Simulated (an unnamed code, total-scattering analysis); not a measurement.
# LiCl-KCl: neutron diffraction with isotope substitution

Two samples of LiCl-KCl (Li 30.0, K 20.0, Cl 50.0 atom %; 800 K, fixed volume (mean pressure 1.9 GPa); ρ₀ = 0.0388 Å⁻³) differ only in the isotope of Cl: 35Cl (b = 11.7 fm) and 37Cl (b = 3.08 fm). Other lengths: Li -1.93, K 3.67 fm. The data are simulated by ab initio molecular dynamics with the unnamed code (PBE, plane waves, PAW set soft_1, Langevin thermostat, no spin, fixed volume). The average runs over 0.84 ps of 70 atoms, so shells between rare elements are rough. Mean temperature 799 K, largest m.s.d. 1.58 Å², energy drift +8 meV an atom (last third less first, no steady trend), Langevin friction 2 ps⁻¹; the first quarter of the run is discarded. Preparation: last frame of a classical run of this cell, a melt, rescaled to the set density, then 0.4 ps at 880 K with a cheaper basis and a friction of 10 ps⁻¹ (mean temperature of the first stage 863 K), too short to forget the start in full. So short a stretch relaxes bonds and nearest shells but still remembers its start. It is a liquid as far as so short a run tells. The partials come from the cell's reciprocal vectors below 4 Å⁻¹ and from g(r) above; absorption, incoherent and inelastic scattering are left out. F(Q) = Σ ci cj bi bj (Sij − 1), in barn per steradian and atom:

```tsv
Q (Å⁻¹)	35Cl	37Cl	difference
0.6	-0.704	-0.068	-0.637
0.9	-0.685	-0.060	-0.625
1.2	-0.651	-0.059	-0.592
1.5	-0.417	-0.057	-0.359
1.8	0.269	0.006	0.263
2.1	0.704	0.096	0.608
2.4	0.096	0.028	0.068
2.7	-0.210	-0.011	-0.199
3.0	-0.189	-0.022	-0.168
3.3	-0.080	-0.021	-0.058
3.6	0.075	-0.009	0.084
3.9	0.041	-0.002	0.044
4.2	0.015	0.009	0.005
4.5	0.002	0.013	-0.011
4.8	0.002	0.008	-0.005
5.1	0.007	0.001	0.007
5.4	0.014	-0.003	0.017
5.7	-0.002	-0.005	0.004
6.0	-0.024	-0.005	-0.018
6.3	-0.025	-0.002	-0.023
6.6	-0.009	0.001	-0.009
6.9	0.016	0.003	0.013
7.2	0.022	0.003	0.019
7.5	0.006	0.002	0.004
7.8	-0.003	0.000	-0.003
8.1	-0.003	-0.001	-0.003
8.4	-0.004	-0.001	-0.003
8.7	-0.001	0.000	0.000
9.0	-0.003	-0.001	-0.002
9.3	-0.007	-0.001	-0.006
9.6	0.001	0.000	0.001
9.9	0.006	0.001	0.005
10.2	0.004	0.001	0.003
10.5	0.001	0.001	0.001
10.8	-0.002	0.000	-0.002
```

The first difference in real space, ΔG(r), in barn (from the pair functions, so without the broadening of a finite Q range):

```
r (Å)  first difference G(r)
 1.70                 -0.323
 1.78                 -0.323
 1.86                 -0.323
 1.94                 -0.326
 2.02                 -0.354
 2.10                 -0.434
 2.18                 -0.529
 2.26                 -0.603
 2.34                 -0.624
 2.42                 -0.540
 2.50                 -0.488
 2.58                 -0.440
 2.66                 -0.386
 2.74                 -0.316
 2.82                 -0.254
 2.90                 -0.187
 2.98                 -0.141
 3.06                 -0.093
 3.14                 -0.037
 3.22                  0.010
 3.30                  0.086
 3.38                  0.250
 3.46                  0.325
 3.54                  0.358
 3.62                  0.384
 3.70                  0.439
 3.78                  0.468
 3.86                  0.497
 3.94                  0.404
 4.02                  0.324
 4.10                  0.234
 4.18                  0.161
 4.26                  0.133
 4.34                  0.055
 4.42                  0.005
 4.50                  0.030
 4.58                 -0.013
 4.66                 -0.056
 4.74                 -0.111
 4.82                 -0.121
 4.90                 -0.128
```

**Question.** Which pairs survive in the difference, and what is the first shell of Cl?

Pairs without Cl cancel. ΔG(r) = Σ W [g(r) − 1] with W = 2 c(Cl) c(j) b(j) Δb, and c(Cl)² (b₁² − b₂²) for Cl–Cl: Cl–Li -0.0499, Cl–K 0.0633, Cl–Cl 0.3185 barn. At small r, ΔG → −ΣW = -0.332; in this finite cell the Cl–Cl term carries (N − 1)/N with N = 35 atoms of Cl, which gives -0.323.

The first feature, at 2.32 Å, is Cl–Li. n = 4πρ₀ c(Li)/W ∫ r² [ΔG − ΔG(0)] dr up to 2.87 Å gives 1.8 Li around each Cl; the coordinates give 2.52 up to 3.48 Å; the integral stops short of the shell's end.

Shells of Cl from the coordinates: Li–Cl at 2.32 Å, 2.5 neighbours to 3.48 Å; K–Cl at 3.07 Å, 3.1 neighbours to 4.40 Å, a soft count; Cl–Cl at 3.86 Å, 10.4 neighbours to 5.08 Å, a soft count (first peaks with a usable minimum only).

Wall times in the study that this comes from, which may hold more runs than are used here (unnamed code, PBE, K2Li3Cl5, 70 atoms, k-mesh 1×1×1), all on 4 threads of Arm Neoverse V2, shared host:

| run | cutoff | wall time |
| --- | --- | --- |
| dynamics of 222 steps | 320 eV | 15 min |
| dynamics of 556 steps | 420 eV | 61 min |

[Logs are printed without paths, hosts, clocks, repeated set-up lines and the standing remarks that a program may print on its own settings, such as how far it seeks lower states.]
